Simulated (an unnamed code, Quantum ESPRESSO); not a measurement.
# Au(100), 5 layers: capacitance across a vacuum gap, part 2 of 6

Aim: potential against charge for Au(100), 5 layers facing a metal electrode, and the capacitance that follows.

Quantum ESPRESSO 7.5; plane-wave DFT, PBE, GBRV ultrasoft pseudopotentials; geometry by the unnamed code with PAW datasets.

So far. Step 2 (Relaxation with the unnamed code): The relaxation lowers the energy by 9 meV an atom. Held were the atoms numbered 1, 2 and 3; the forces quoted are those on the free ones.

## Step 3: Ground state: charge -0.025 e

ESM with bc3 puts vacuum below and a metal electrode at the cell's upper end, z = c/2, which holds the counter charge and sets the zero of potential. tot_charge counts missing electrons, so a negative value adds electrons. The energies and forces that the log prints for charged cells are not used here.

Level of this step: plane-wave DFT, PBE, GBRV ultrasoft pseudopotentials (Quantum ESPRESSO 7.5).

Contents of q0.in:

```
&control
  prefix = 'q0'
  outdir = './out'
  pseudo_dir = './pseudo'
  calculation = 'scf'
  tprnfor = .true.
/
&system
  ibrav = 0
  nat = 5
  ntyp = 1
  ecutwfc = 40
  ecutrho = 200
  occupations = 'smearing'
  smearing = 'mv'
  degauss = 0.02
  assume_isolated = 'esm'
  esm_bc = 'bc3'
  tot_charge = -0.025
/
&electrons
  conv_thr = 1e-08
  mixing_beta = 0.4
  electron_maxstep = 120
  mixing_mode = 'local-TF'
/
ATOMIC_SPECIES
  Au  196.9666  au_pbe_v1.uspp.F.UPF
CELL_PARAMETERS angstrom
  2.88499566720000 0.00000000000000 0.00000000000000
  0.00000000000000 2.88499566720000 0.00000000000000
  0.00000000000000 0.00000000000000 23.16000000000000
ATOMIC_POSITIONS crystal
  Au  0.000000000000 0.000000000000 -0.159123899043
  Au  0.500000000000 0.500000000000 -0.071040997543
  Au  0.000000000000 0.000000000000 0.017041904057
  Au  0.500000000000 0.500000000000 0.110150431208
  Au  0.000000000000 0.000000000000 0.202301791962
K_POINTS automatic
  8 8 1 0 0 0
```

Command:

```console
$ OMP_NUM_THREADS=1 mpirun -n 4 pw.x -nk 4 -in q0.in > q0.out
```

What it wrote:

```text
Program PWSCF v.7.5 starts
[citation notice left out]

     Parallel version (MPI & OpenMP), running on       4 processor cores
     Number of MPI processes:                 4
     Threads/MPI process:                     1

     MPI processes distributed on     1 nodes
[...]
Current dimensions of program PWSCF are:
     Max number of different atomic species (ntypx) = 10
     Max number of k-points (npk) =  40000
     Max angular momentum in pseudopotentials (lmaxx) =  4
     Message from routine setup:
     using ibrav=0 with symmetry is DISCOURAGED, use correct ibrav instead

     K-points division:     npool     =       4
     Subspace diagonalization in iterative solution of the eigenvalue problem:
     a serial algorithm will be used

     G-vector sticks info
     --------------------
     sticks:   dense  smooth     PW     G-vecs:    dense   smooth      PW
     Sum         481     373    121                62253    44381    8019

     Using Slab Decomposition

     bravais-lattice index     =            0
     lattice parameter (alat)  =       5.4519  a.u.
     unit-cell volume          =    1300.8448 (a.u.)^3
     number of atoms/cell      =            5
     number of atomic types    =            1
     number of electrons       =        55.02
     number of Kohn-Sham states=           33
     kinetic-energy cutoff     =      40.0000  Ry
     charge density cutoff     =     200.0000  Ry
     scf convergence threshold =      1.0E-08
     mixing beta               =       0.4000
     number of iterations used =            8  local-TF  mixing
     Exchange-correlation= SLA  PW   PBE  PBE
                           (   1   4   3   4   0   0   0)

     Effective Screening Medium Method
     =================================
     Boundary Conditions: Vacuum-Slab-Metal
     total charge in unit cell        =  -0.0250
     grid points for fit at edges     =        4

     celldm(1)=   5.451852  celldm(2)=   0.000000  celldm(3)=   0.000000
     celldm(4)=   0.000000  celldm(5)=   0.000000  celldm(6)=   0.000000

     crystal axes: (cart. coord. in units of alat)
               a(1) = (   1.000000   0.000000   0.000000 )
               a(2) = (   0.000000   1.000000   0.000000 )
               a(3) = (   0.000000   0.000000   8.027742 )

     reciprocal axes: (cart. coord. in units 2 pi/alat)
               b(1) = (  1.000000  0.000000  0.000000 )
               b(2) = (  0.000000  1.000000  0.000000 )
               b(3) = (  0.000000  0.000000  0.124568 )

     PseudoPot. # 1 for Au read from file:
     ./pseudo/au_pbe_v1.uspp.F.UPF
     Pseudo is Ultrasoft + core correction, Zval = 11.0
     Generated by new atomic code, or converted to UPF format
     Using radial grid of  985 points,  7 beta functions with:
                l(1) =   0
                l(2) =   0
                l(3) =   1
                l(4) =   1
                l(5) =   2
                l(6) =   2
                l(7) =   3
     Q(r) pseudized with  6 coefficients,  rinner =    1.900   1.900   1.900
                                                       1.900   1.900   1.900
                                                       1.900

     atomic species   valence    mass     pseudopotential
     Au               11.00   196.96660     Au( 1.00)

      8 Sym. Ops. (no inversion) found

   Cartesian axes

     site n.     atom                  positions (alat units)
         1        Au     tau(   1) = (   0.0000000   0.0000000  -1.2774056  )
         2        Au     tau(   2) = (   0.5000000   0.5000000  -0.5702988  )
         3        Au     tau(   3) = (   0.0000000   0.0000000   0.1368080  )
         4        Au     tau(   4) = (   0.5000000   0.5000000   0.8842592  )
         5        Au     tau(   5) = (   0.0000000   0.0000000   1.6240265  )

     number of k points=    15  Marzari-Vanderbilt smearing, width (Ry)=  0.0200
                       cart. coord. in units 2pi/alat
        k(    1) = (   0.0000000   0.0000000   0.0000000), wk =   0.0312500
        k(    2) = (   0.0000000   0.1250000   0.0000000), wk =   0.1250000
        k(    3) = (   0.0000000   0.2500000   0.0000000), wk =   0.1250000
        k(    4) = (   0.0000000   0.3750000   0.0000000), wk =   0.1250000
        k(    5) = (   0.0000000  -0.5000000   0.0000000), wk =   0.0625000
        k(    6) = (   0.1250000   0.1250000   0.0000000), wk =   0.1250000
        k(    7) = (   0.1250000   0.2500000   0.0000000), wk =   0.2500000
        k(    8) = (   0.1250000   0.3750000   0.0000000), wk =   0.2500000
        k(    9) = (   0.1250000  -0.5000000   0.0000000), wk =   0.1250000
        k(   10) = (   0.2500000   0.2500000   0.0000000), wk =   0.1250000
[...]
k(   15) = (  -0.5000000  -0.5000000   0.0000000), wk =   0.0312500

     Dense  grid:    62253 G-vectors     FFT dimensions: (  25,  25, 200)

     Smooth grid:    44381 G-vectors     FFT dimensions: (  24,  24, 180)

     Check: negative core charge=   -0.000006

     Initial potential from superposition of free atoms

     starting charge      54.9994, renormalised to      55.0250

     negative rho (up, down):  4.406E-05 0.000E+00
     Starting wfcs are   45 randomized atomic wfcs

     Self-consistent Calculation

     iteration #  1     ecut=    40.00 Ry     beta= 0.40
     Davidson diagonalization with overlap
     ethr =  1.00E-02,  avg # of iterations =  5.9

     negative rho (up, down):  5.001E-03 0.000E+00

     total energy              =    -574.81079980 Ry
     estimated scf accuracy    <       1.79034711 Ry

     iteration #  2     ecut=    40.00 Ry     beta= 0.40
[...]
negative rho (up, down):  1.388E-02 0.000E+00

[...]
total energy              =    -574.77405970 Ry
     estimated scf accuracy    <       0.65001968 Ry

     iteration #  3     ecut=    40.00 Ry     beta= 0.40
[...]
negative rho (up, down):  1.562E-02 0.000E+00

[...]
total energy              =    -574.82081301 Ry
     estimated scf accuracy    <       0.01433611 Ry

     iteration #  4     ecut=    40.00 Ry     beta= 0.40
[...]
c_bands:  2 eigenvalues not converged
     c_bands:  3 eigenvalues not converged
     c_bands:  3 eigenvalues not converged
[...]
total energy              =    -574.87843040 Ry
     estimated scf accuracy    <       0.00064908 Ry

     iteration #  8     ecut=    40.00 Ry     beta= 0.40
[...]
c_bands:  1 eigenvalues not converged
[...]
negative rho (up, down):  3.975E-03 0.000E+00

[...]
total energy              =    -574.87929089 Ry
     estimated scf accuracy    <       0.00049253 Ry

     iteration #  9     ecut=    40.00 Ry     beta= 0.40
[...]
negative rho (up, down):  3.769E-03 0.000E+00

[...]
total energy              =    -574.87937869 Ry
     estimated scf accuracy    <       0.00008602 Ry

     iteration # 10     ecut=    40.00 Ry     beta= 0.40
[...]
negative rho (up, down):  3.866E-03 0.000E+00

[...]
total energy              =    -574.87937072 Ry
     estimated scf accuracy    <       0.00010188 Ry

     iteration # 11     ecut=    40.00 Ry     beta= 0.40
[...]
negative rho (up, down):  2.367E-03 0.000E+00

[...]
total energy              =    -574.87948316 Ry
     estimated scf accuracy    <       0.00005290 Ry

     iteration # 12     ecut=    40.00 Ry     beta= 0.40
[...]
negative rho (up, down):  1.827E-03 0.000E+00

[...]
total energy              =    -574.87958600 Ry
     estimated scf accuracy    <       0.00016369 Ry

     iteration # 13     ecut=    40.00 Ry     beta= 0.40
[...]
negative rho (up, down):  5.953E-04 0.000E+00

[...]
total energy              =    -574.88001808 Ry
     estimated scf accuracy    <       0.00007943 Ry

     iteration # 14     ecut=    40.00 Ry     beta= 0.40
[...]
negative rho (up, down):  5.280E-04 0.000E+00

[...]
total energy              =    -574.88008756 Ry
     estimated scf accuracy    <       0.00003890 Ry

[...]
iteration # 19     ecut=    40.00 Ry     beta= 0.40
[...]
negative rho (up, down):  6.070E-05 0.000E+00

[...]
total energy              =    -574.88013163 Ry
     estimated scf accuracy    <       0.00000024 Ry

     iteration # 20     ecut=    40.00 Ry     beta= 0.40
[...]
negative rho (up, down):  5.611E-05 0.000E+00

[...]
total energy              =    -574.88013261 Ry
     estimated scf accuracy    <       0.00000186 Ry

     iteration # 21     ecut=    40.00 Ry     beta= 0.40
[...]
negative rho (up, down):  4.824E-05 0.000E+00

[...]
total energy              =    -574.88013473 Ry
     estimated scf accuracy    <       0.00000073 Ry

     iteration # 22     ecut=    40.00 Ry     beta= 0.40
[...]
negative rho (up, down):  5.313E-05 0.000E+00

[...]
total energy              =    -574.88013577 Ry
     estimated scf accuracy    <       0.00000021 Ry

     iteration # 23     ecut=    40.00 Ry     beta= 0.40
[...]
negative rho (up, down):  5.418E-05 0.000E+00

[...]
total energy              =    -574.88013596 Ry
     estimated scf accuracy    <       0.00000002 Ry

     iteration # 24     ecut=    40.00 Ry     beta= 0.40
[...]
negative rho (up, down):  5.607E-05 0.000E+00

[...]
total energy              =    -574.88013421 Ry
     estimated scf accuracy    <       0.00000011 Ry

     iteration # 25     ecut=    40.00 Ry     beta= 0.40
[...]
negative rho (up, down):  5.712E-05 0.000E+00

[...]
total energy              =    -574.88013225 Ry
     estimated scf accuracy    <       0.00000005 Ry

     iteration # 26     ecut=    40.00 Ry     beta= 0.40
[...]
negative rho (up, down):  5.478E-05 0.000E+00

[...]
End of self-consistent calculation

          k = 0.0000 0.0000 0.0000 (  5657 PWs)   bands (ev):

   -11.4879 -10.3793  -9.2020  -8.8026  -8.7090  -8.5216  -8.2152  -7.6802
    -7.1699  -6.9790  -6.5661  -6.5661  -5.9726  -5.9402  -5.9402  -5.7879
    -5.4788  -5.2018  -5.1852  -5.1852  -4.8592  -4.7482  -4.5416  -4.4114
    -4.4114  -4.1800  -4.1281  -4.0021  -4.0021  -2.4422  -1.1050   0.6075
     2.2127

          k = 0.0000 0.1250 0.0000 (  5601 PWs)   bands (ev):

   -11.1444 -10.0798  -8.9718  -8.6030  -8.4737  -8.3182  -7.9853  -7.5159
    -7.0618  -6.8217  -6.6563  -6.5033  -6.4268  -6.0596  -6.0049  -5.5765
    -5.5219  -5.4907  -5.4597  -5.2247  -4.9013  -4.7954  -4.7736  -4.6526
    -4.3662  -4.3176  -4.1915  -3.9850  -3.7329  -1.7840  -0.2220   0.9013
     2.5160

          k = 0.0000 0.2500 0.0000 (  5585 PWs)   bands (ev):

   -10.2456  -9.4641  -8.7291  -8.3370  -8.1065  -7.7402  -7.2002  -6.9596
    -6.7624  -6.7213  -6.6330  -6.4387  -6.4050  -6.3248  -6.2309  -5.8489
    -5.8237  -5.7317  -5.5652  -5.1808  -5.1127  -5.0085  -4.9725  -4.6213
    -4.3767  -4.3747  -4.1490  -4.1044  -2.7394  -0.5630   1.3886   1.8408
     2.6086

          k = 0.0000 0.3750 0.0000 (  5557 PWs)   bands (ev):

    -9.3360  -9.1503  -8.6859  -8.2040  -7.9183  -7.1876  -7.0487  -6.9354
    -6.8298  -6.5166  -6.5148  -6.4958  -6.4600  -6.0571  -5.9605  -5.9012
    -5.8976  -5.4300  -5.1282  -5.0350  -4.8473  -4.6121  -4.4359  -4.3258
    -4.2744  -4.1978  -4.1257  -3.6101  -1.5018   0.0155   0.7616   1.0058
     2.7244

          k = 0.0000-0.5000 0.0000 (  5518 PWs)   bands (ev):

    -9.1612  -9.1121  -8.4957  -8.2621  -7.7054  -7.0959  -7.0298  -6.9687
    -6.8391  -6.7440  -6.6317  -6.5889  -6.4020  -6.1140  -5.9215  -5.8536
    -5.5531  -5.4221  -5.0108  -4.7043  -4.6720  -4.4376  -4.3489  -4.2599
    -4.2319  -2.6343  -2.4485  -2.3312  -2.1054  -2.0104   0.0302   0.3760
     1.9393

          k = 0.1250 0.1250 0.0000 (  5590 PWs)   bands (ev):

   -10.8026  -9.7663  -8.6776  -8.3353  -8.3201  -7.9890  -7.8943  -7.4707
    -7.1000  -6.6503  -6.6123  -6.5908  -6.4489  -6.3311  -6.0513  -5.7723
    -5.6461  -5.5606  -5.3881  -5.2826  -5.2201  -5.0505  -4.6741  -4.5725
    -4.5277  -4.4859  -4.1897  -4.0347  -3.2210  -1.2814   0.4186   1.2016
     2.8209

[...]
the Fermi energy is    -2.1785 ev

!    total energy              =    -574.88013550 Ry
     estimated scf accuracy    <          9.7E-09 Ry
     smearing contrib. (-TS)   =      -0.00091235 Ry
     internal energy E=F+TS    =    -574.87922315 Ry

     The total energy is F=E-TS. E is the sum of the following terms:
     one-electron contribution =  -45368.89101061 Ry
     hartree contribution      =   22717.86252278 Ry
     xc contribution           =    -311.12419741 Ry
     ewald contribution        =   22387.27346208 Ry

     convergence has been achieved in  26 iterations

     negative rho (up, down):  5.478E-05 0.000E+00

     Forces acting on atoms (cartesian axes, Ry/au):

     atom    1 type  1   force =     0.00000000    0.00000000   -0.01435107
     atom    2 type  1   force =     0.00000000    0.00000000   -0.00333522
     atom    3 type  1   force =     0.00000000    0.00000000    0.01807404
     atom    4 type  1   force =     0.00000000    0.00000000   -0.00068940
     atom    5 type  1   force =     0.00000000    0.00000000    0.00027883

     Total force =     0.023330     Total SCF correction =     0.000693

[...]
=------------------------------------------------------------------------------=
   JOB DONE.
=------------------------------------------------------------------------------=
[...]
```

Read from the output:

```
Fermi energy                                                   : -2.179 eV
vacuum line at the lower end of the cell, over the Fermi level : 5.051 eV
slope of the potential above                                   : -0.5439 eV/Å
vacuum line at the upper end of the cell, over the Fermi level : 2.178 eV
```

The potential energy, planar mean oscillates, so the rows of the table below give means over windows of 1 Å about each position, cut where the curve ends. Its maxima inside the range that stand out by 2 % of the span (Å: eV): -3.7: -0.994, -2.7: -1.34, -1.6: -1.45, -0.6: -1.47, 0.3: -1.37, 1.5: -0.523, 2.5: -1.32, 3.6: -0.557, 4.8: -0.942, 6.8: 4.56. Its minima: -4.0: -1.59, -3.2: -2.00, -2.1: -2.38, -1.2: -2.39, -0.1: -2.33, 0.8: -2.17, 2.1: -2.15, 3.0: -2.19, 4.2: -1.82, 5.1: -1.55.

Electrostatic potential energy of an electron; zero at the Fermi level. The potential energy, planar mean by z; means over each step:

```csv
z (Å),"potential energy, planar mean (eV)"
-11,5.05
-10,5.05
-9,5.05
-8,5.05
-7,5.04
-6,4.92
-5,3.12
-4,-1.14
-3,-1.65
-2,-1.92
-1,-1.92
0,-1.86
1,-1.53
2,-1.54
3,-1.65
4,-1.23
5,-1.07
6,3.07
7,4.50
8,4.11
9,3.58
10,3.04
11,2.51
```

The run needed 26 iterations to bring the estimated error under 1e-08 Ry.

Inside the slab this potential holds the local part of the pseudopotentials, which can be repulsive at the nuclei; only its value in the vacuum has a meaning of its own.

Gauss's law asks for a slope of 180.95 q/A = -0.544 eV/Å in the gap; the run gives -0.544.

## Step 4: Ground state: charge -0.0125 e

The charge is stepped; where the run before has converged, its density is the start.

q1.in is the input of step 3 with these lines changed:

```diff
@@ -1,3 +1,3 @@
 &control
-  prefix = 'q0'
+  prefix = 'q1'
   outdir = './out'
@@ -18,3 +18,3 @@
   esm_bc = 'bc3'
-  tot_charge = -0.025
+  tot_charge = -0.0125
 /
@@ -25,2 +25,3 @@
   mixing_mode = 'local-TF'
+  startingpot = 'file'
 /
```

Command:

```console
$ cp -r out/q0.save out/q1.save
$ OMP_NUM_THREADS=1 mpirun -n 4 pw.x -nk 4 -in q1.in > q1.out
```

What it wrote:

```text
[banner, memory and clock lines left out]
Program PWSCF v.7.5 starts
[...]
Message from routine setup:
[...]
number of electrons       =        55.01
     number of Kohn-Sham states=           33
     kinetic-energy cutoff     =      40.0000  Ry
     charge density cutoff     =     200.0000  Ry
[...]
number of k points=    15  Marzari-Vanderbilt smearing, width (Ry)=  0.0200
[...]
Dense  grid:    62253 G-vectors     FFT dimensions: (  25,  25, 200)
[...]
The initial density is read from file :
[...]
negative rho (up, down):  5.477E-05 0.000E+00
     Starting wfcs are   45 randomized atomic wfcs
[...]
negative rho (up, down):  7.068E-05 0.000E+00
[...]
estimated scf accuracy    <       0.29251245 Ry
[...]
negative rho (up, down):  4.417E-04 0.000E+00
[...]
estimated scf accuracy    <       0.15364147 Ry
[...]
negative rho (up, down):  1.346E-04 0.000E+00
[...]
estimated scf accuracy    <       0.00324646 Ry
[...]
negative rho (up, down):  3.400E-05 0.000E+00
[...]
estimated scf accuracy    <       0.00077208 Ry
[...]
negative rho (up, down):  3.161E-06 0.000E+00
[...]
estimated scf accuracy    <       0.00124747 Ry
[...]
negative rho (up, down):  7.395E-08 0.000E+00
[...]
estimated scf accuracy    <       0.00063402 Ry
[...]
negative rho (up, down):  7.461E-08 0.000E+00
[...]
estimated scf accuracy    <       0.00061085 Ry
[...]
negative rho (up, down):  1.665E-07 0.000E+00
[...]
estimated scf accuracy    <       0.00072468 Ry
[...]
negative rho (up, down):  3.038E-07 0.000E+00
[...]
estimated scf accuracy    <       0.00042942 Ry
[...]
negative rho (up, down):  1.377E-07 0.000E+00
[...]
estimated scf accuracy    <       0.00010122 Ry
[...]
negative rho (up, down):  1.446E-07 0.000E+00
[...]
estimated scf accuracy    <       0.00006977 Ry
[...]
negative rho (up, down):  1.859E-07 0.000E+00
[...]
estimated scf accuracy    <       0.00003502 Ry
[...]
negative rho (up, down):  1.922E-06 0.000E+00
[...]
estimated scf accuracy    <       0.00000628 Ry
[...]
negative rho (up, down):  3.209E-06 0.000E+00
[...]
estimated scf accuracy    <       0.00002394 Ry
[...]
negative rho (up, down):  1.557E-06 0.000E+00
[...]
estimated scf accuracy    <       0.00004371 Ry
[...]
negative rho (up, down):  4.106E-06 0.000E+00
[...]
estimated scf accuracy    <       0.00000261 Ry
[...]
negative rho (up, down):  3.081E-05 0.000E+00
[...]
estimated scf accuracy    <       0.00000278 Ry
[...]
negative rho (up, down):  4.603E-05 0.000E+00
[...]
estimated scf accuracy    <       0.00000244 Ry
[...]
negative rho (up, down):  5.207E-05 0.000E+00
[...]
estimated scf accuracy    <       0.00000241 Ry
[...]
negative rho (up, down):  5.195E-05 0.000E+00
[...]
estimated scf accuracy    <       0.00000011 Ry
[...]
negative rho (up, down):  5.146E-05 0.000E+00
[...]
estimated scf accuracy    <       0.00000034 Ry
[...]
negative rho (up, down):  5.187E-05 0.000E+00
[...]
estimated scf accuracy    <       0.00000004 Ry
[...]
negative rho (up, down):  6.110E-05 0.000E+00
[...]
the Fermi energy is    -3.6321 ev
!    total energy              =    -574.87743319 Ry
     estimated scf accuracy    <          7.8E-09 Ry
     smearing contrib. (-TS)   =      -0.00096311 Ry
     internal energy E=F+TS    =    -574.87647008 Ry
[...]
one-electron contribution =  -45363.04722640 Ry
     hartree contribution      =   22712.01680968 Ry
     xc contribution           =    -311.11951545 Ry
     ewald contribution        =   22387.27346208 Ry
     convergence has been achieved in  23 iterations
     negative rho (up, down):  6.110E-05 0.000E+00
[...]
Total force =     0.023411     Total SCF correction =     0.000519
[...]
```

This step gave:

* Fermi energy: -3.632 eV
* vacuum line at the lower end of the cell, over the Fermi level: 5.059 eV
* slope of the potential above: -0.2720 eV/Å
* vacuum line at the upper end of the cell, over the Fermi level: 3.632 eV

The electrode's potential over the Fermi level goes from 2.178 to 3.632 eV, the far face's from 5.051 to 5.059 eV.

[end of part 2 of 6]

[Logs are printed without paths, hosts, clocks, repeated set-up lines and the standing remarks that a program may print on its own settings, such as how far it seeks lower states.]

[Hosts, paths, dates, database ids (printed as entryN), source tags and the programs' standing remarks are cut or masked in the printed files.]

[Maps of the electrostatic potential energy from the unnamed code leave out the sawtooth potential of an applied field or a dipole correction, so their vacuum need not be flat; planar profiles and work functions include it.]
